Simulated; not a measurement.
```
! title: K3Ni, from a guessed structure to a relaxed one
! method: DFT, PBE, plane-wave PAW, files of the set soft_1, scalar-relativistic, ferromagnetic start, cell and ions relaxed at zero pressure; PAW set soft_1
! program: unnamed code
! settings: cutoff 420 eV, 5×5×3 k-mesh, Fermi-Dirac occupations, smearing width 0.05 eV, collinear spin, PAW set soft 1, starting moments 1 0 0 0 μB
! cost: 1 run, 77 s in all on 4 threads of Intel Xeon 6975P-C (Granite Rapids), shared host (the runs of this entry)
! notes: The run is spin-polarised, with a total moment of 0.32 μB a cell (absolute 0.42).
! space group, relaxed: P-3m1
! conventional cell: a = 5.787, b = 5.787, c = 6.718 Å; α = 90.0°, β = 90.0°, γ = 120.0°
! volume per atom: 48.72 Å³ (guess 123.19)
! total moment: 0.32 μB in the cell of 4 atoms
CELL_PARAMETERS angstrom
5.78741 0.00000 0.00000
-2.89371 5.01204 0.00000
0.00000 0.00000 6.71835
ATOMIC_POSITIONS crystal
Ni 0.00000 0.00000 0.00000
K 0.66667 0.33333 0.86552
K 0.33333 0.66667 0.13448
K 0.00000 0.00000 0.50000
```

[Logs are printed without paths, hosts, clocks, repeated set-up lines and the standing remarks that a program may print on its own settings, such as how far it seeks lower states.]

[Hosts, paths, dates, database ids (printed as entryN), source tags and the programs' standing remarks are cut or masked in the printed files.]
